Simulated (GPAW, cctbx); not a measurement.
## Mg4Se3S: the scripts behind a bonding study

Short scripts, each with its output. The cell is our own: ordered zincblende alloy in the eight-atom cube, 3 of 4 S sites given to Se.

## Step 1: Build the all-electron density and subtract free atoms

```text
cell
1.0
     5.919544080    0.000000000    0.000000000
     0.000000000    5.919544080    0.000000000
     0.000000000    0.000000000    5.919544080
Se S Mg
3 1 4
Direct
0.000000000 0.000000000 0.500000000
0.000000000 0.500000000 0.000000000
0.500000000 0.000000000 0.000000000
0.500000000 0.500000000 0.500000000
0.256771490 0.256771490 0.743228510
0.256771490 0.743228510 0.256771490
0.743228510 0.256771490 0.256771490
0.743228510 0.743228510 0.743228510
```

```python
import numpy as np
from ase.io import read
from ase.units import Bohr
from gpaw import GPAW, PW, FermiDirac
from gpaw.calculator import GPAW as OldGPAW
from gpaw.mpi import serial_comm, world
from scipy.special import erfc
from scipy.spatial import cKDTree

atoms = read("cell.vasp")
atoms.calc = GPAW(mode=PW(600), xc="PBE", kpts={"size": (4, 4, 4), "gamma": True},
                 occupations=FermiDirac(0.02), maxiter=160, symmetry={"tolerance": 1e-5}, txt="scf.txt")
atoms.get_potential_energy()
rho = atoms.calc.get_all_electron_density(gridrefinement=2)
moments = atoms.get_magnetic_moments() if atoms.calc.get_number_of_spins() == 2 else np.zeros(len(atoms))
total = atoms.get_magnetic_moment() if moments.any() else 0.0
if world.rank == 0:
    free = OldGPAW(mode=PW(600), xc="PBE", txt=None, communicator=serial_comm)
    neutral = atoms.copy()
    neutral.set_initial_magnetic_moments(None)
    free.initialize(neutral)
    free.set_positions(neutral)
    drho = rho - free.get_all_electron_density(gridrefinement=2)
    # GPAW starts from confined atoms: exchange their smooth part for that of the datasets' free atoms
    h = np.stack(np.meshgrid(*[np.fft.fftfreq(n, 1 / n) for n in drho.shape], indexing="ij"), -1)
    gabs = np.linalg.norm(h @ atoms.cell.reciprocal(), axis=-1)
    tails = np.fft.fftn(free.get_pseudo_density(gridrefinement=2))
    g, form, v0 = np.linspace(0, gabs.max(), 1500), {}, 0
    for e in set(atoms.symbols):
        idx = atoms.symbols.search(e)
        d = free.setups[idx[0]].data
        r, w = d.rgd.r_g * Bohr, d.rgd.r_g**2 * d.rgd.dr_g
        j0 = np.sinc(2 * g[:, None] * r)
        smooth = sum(f * p**2 for f, p in zip(d.f_j, d.phit_jg)) + np.sqrt(4 * np.pi) * d.nct_g
        full = sum(f * p**2 for f, p in zip(d.f_j, d.phi_jg)) + np.sqrt(4 * np.pi) * d.nc_g
        phase = sum(np.exp(-2j * np.pi * h @ s) for s in atoms.get_scaled_positions()[idx])
        tails -= np.interp(gabs, g, j0 @ (smooth * w)) * phase * drho.size / atoms.get_volume()
        form[e] = j0 @ (full * w)
        v0 += 2 * np.pi / 3 * 14.3996 * (full * w * r**2).sum() * len(idx)  # V A^3
    tails *= 0.5 * erfc((gabs - 1.8) / 0.25)  # the tails differ at long wavelengths alone
    drho += np.fft.ifftn(tails).real  # crystal minus superposed spherical free atoms
    np.save("drho.npy", drho)
    dv = atoms.get_volume() / drho.size
    print("grid", drho.shape, " electrons %.3f" % (rho.sum() * dv), " moved by bonding %.3f e" % (abs(drho).sum() * dv / 2))
    pts = np.indices(drho.shape).reshape(3, -1).T / drho.shape @ atoms.cell
    shifts = (np.indices((3, 3, 3)).reshape(3, -1).T - 1) @ atoms.cell
    images = (atoms.positions[None] + shifts[:, None]).reshape(-1, 3)
    dist, idx = cKDTree(images).query(pts, k=4)
    out = drho.ravel()[dist[:, 0] > 0.5]
    print("deformation density beyond 0.5 A of the nuclei: max %.3f, min %.3f e/A^3" % (out.max(), out.min()))
    tie = dist < dist[:, :1] + 1e-4
    q = -np.bincount((idx % len(atoms))[tie], (drho.ravel()[:, None] / tie.sum(1, keepdims=True) * tie)[tie], len(atoms)) * dv
    print("atom        x       y       z   Voronoi charge  moment")
    for a, s, c, m in zip(atoms, atoms.get_scaled_positions(), q, moments):
        print("%-2s%-3d %7.4f %7.4f %7.4f %10.3f %10.2f" % (a.symbol, a.index + 1, *s, c, m))
    np.savez("free.npz", g=g, **form)
    print("mean inner potential of superposed free atoms %.3f V" % (v0 / atoms.get_volume()))
    print("total magnetic moment %.3f muB" % total)
```

```console
$ OMP_NUM_THREADS=1 mpirun -n 4 gpaw python run.py > gpaw.log
```

```text
grid (70, 70, 70)  electrons 166.000  moved by bonding 1.982 e
deformation density beyond 0.5 A of the nuclei: max 0.122, min -0.058 e/A^3
atom        x       y       z   Voronoi charge  moment
Se1    0.0000  0.0000  0.5000     -0.348       0.00
Se2    0.0000  0.5000  0.0000     -0.348       0.00
Se3    0.5000  0.0000  0.0000     -0.348       0.00
S 4    0.5000  0.5000  0.5000     -0.381       0.00
Mg5    0.2568  0.2568  0.7432      0.357       0.00
Mg6    0.2568  0.7432  0.2568      0.357       0.00
Mg7    0.7432  0.2568  0.2568      0.357       0.00
Mg8    0.7432  0.7432  0.7432      0.357       0.00
mean inner potential of superposed free atoms 10.799 V
total magnetic moment 0.000 muB
```

Time: 77 s on 4 cores of Arm Neoverse N1 (shared host), peak memory 0.97 GiB.

## Step 2: Fourier-transform the difference

```python
from cctbx import adptbx, crystal, miller, xray
from cctbx.eltbx import tiny_pse
import numpy as np

cs = crystal.symmetry(unit_cell=(5.9195, 5.9195, 5.9195, 90, 90, 90), space_group_symbol='Hall: P -4 2 3')  # P-43m
atoms = [  # label, site, U (iso, or U11 U22 U33 U12 U13 U23 in A^2), occupancy
    ("Se1", (0, 0, 0.5), 0.0000, 1),
    ("S1", (0.5, 0.5, 0.5), 0.0000, 1),
    ("Mg1", (0.25677, 0.25677, 0.74323), 0.0000, 1),
]
xs = xray.structure(crystal_symmetry=cs)
for label, site, u, occ in atoms:
    u = adptbx.u_cif_as_u_star(cs.unit_cell(), u) if isinstance(u, tuple) else u
    xs.add_scatterer(xray.scatterer(label, site=site, u=u, occupancy=occ))
xs.scattering_type_registry(table="wk1995")
drho = np.load("drho.npy")
T = np.array([[1, 0, 0], [0, 1, 0], [0, 0, 1]])  # conventional axes in terms of the primitive ones
dF = np.fft.ifftn(drho) * 207.42676  # electrons a conventional cell, indexed by primitive hkl
ms = miller.build_set(cs, anomalous_flag=False, d_min=0.9).sort("resolution")
iam = ms.structure_factors_from_scatterers(xs, algorithm="direct").f_calc()
p1 = xs.expand_to_p1()
z = np.array([tiny_pse.table(sc.scattering_type).atomic_number() for sc in p1.scatterers()])
x = np.array(p1.sites_frac())
free = np.load("free.npz")
print("static structure factors of the conventional cell: F in electrons, V (Mott-Bethe) in volts")
print("   h  k  l      d  |F| table  |F| free   |F| DFT   change   |V| free  |V| DFT  change %")
for h, d, table in list(zip(ms.indices(), ms.d_spacings().data(), iam.data()))[:26]:
    df = dF[tuple(np.rint(np.linalg.solve(T, h)).astype(int))]
    phase = np.exp(2j * np.pi * x @ h)
    f = sum(np.interp(1 / d, free["g"], free[sc.scattering_type]) * p for sc, p in zip(p1.scatterers(), phase))
    fz = (z * phase).sum()
    c = 14.3996 * d * d / (np.pi * cs.unit_cell().volume())
    v0, v1 = abs(fz - f) * c, abs(fz - f - df) * c
    print("%4d%3d%3d %7.4f %9.3f %9.3f %9.3f %8.3f %9.3f %8.3f %8s" % (h + (d, abs(table), abs(f), abs(f + df), abs(f + df) - abs(f), v0, v1, "%.1f" % (100 * (v1 / v0 - 1)) if v0 > 0.02 else "-")))
```

```console
$ python run.py
```

```text
static structure factors of the conventional cell: F in electrons, V (Mott-Bethe) in volts
   h  k  l      d  |F| table  |F| free   |F| DFT   change   |V| free  |V| DFT  change %
   0  1  0  5.9195    15.629    15.615    15.655    0.040     0.266    0.235    -11.7
   0  1  1  4.1857    16.951    16.946    16.900   -0.046     0.374    0.392      4.8
   1  1  1  3.4176   107.716   107.791   108.724    0.934     5.093    4.880     -4.2
   0  2  0  2.9597    60.276    60.325    61.033    0.708     1.907    1.769     -7.2
   0  2  1  2.6473    17.519    17.520    17.458   -0.063     0.389    0.399      2.5
   1  2  1  2.4166    16.072    16.068    15.999   -0.069     0.330    0.339      2.7
   0  2  2  2.0929   119.040   118.979   118.765   -0.214     4.518    4.538      0.5
   1  2  2  1.9732    13.668    13.646    13.631   -0.015     0.201    0.202      0.7
   0  3  0  1.9732    19.112    19.074    19.056   -0.018     0.433    0.435      0.4
   0  3  1  1.8719    14.974    14.940    14.932   -0.009     0.257    0.258      0.3
   1  3  1  1.7848    86.739    86.652    86.192   -0.460     2.860    2.892      1.1
   2  2  2  1.7088    49.946    49.980    49.561   -0.419     1.325    1.353      2.1
   0  3  2  1.6418    10.436    10.403    10.392   -0.010     0.090    0.091      0.7
   1  3  2  1.5821    14.042    13.993    14.011    0.018     0.237    0.235     -0.4
   0  4  0  1.4799   102.348   102.119   101.899   -0.220     3.058    3.069      0.3
   2  3  2  1.4357    16.871    16.809    16.843    0.034     0.331    0.329     -0.5
   0  4  1  1.4357    12.267    12.224    12.230    0.006     0.171    0.171     -0.1
   0  3  3  1.3952    12.796    12.752    12.758    0.006     0.192    0.192     -0.1
   1  4  1  1.3952    13.942    13.892    13.915    0.023     0.257    0.256     -0.4
   1  3  3  1.3580    76.390    76.232    76.282    0.051     2.078    2.075     -0.1
   0  4  2  1.3236    45.505    45.483    45.316   -0.166     0.983    0.989      0.7
   1  4  2  1.2917    13.771    13.726    13.738    0.012     0.232    0.232     -0.2
   2  3  3  1.2620    13.106    13.066    13.078    0.011     0.218    0.217     -0.2
   2  4  2  1.2083    91.142    90.911    90.950    0.040     2.389    2.388     -0.1
   0  4  3  1.1839    15.026    14.982    15.002    0.020     0.280    0.279     -0.2
   0  5  0  1.1839     7.051     7.041     7.050    0.010     0.026    0.025     -1.2
```

Time: 0.84 s on 1 core of Arm Neoverse N1 (shared host), peak memory 0.08 GiB.

[Outputs are excerpts: Python notices, other lines and further rows are left out; steps that failed or that the build refused (PBEsol, TPSS) are not shown.]

[Logs are printed without paths, hosts, clocks, repeated set-up lines and the standing remarks that a program may print on its own settings, such as how far it seeks lower states.]
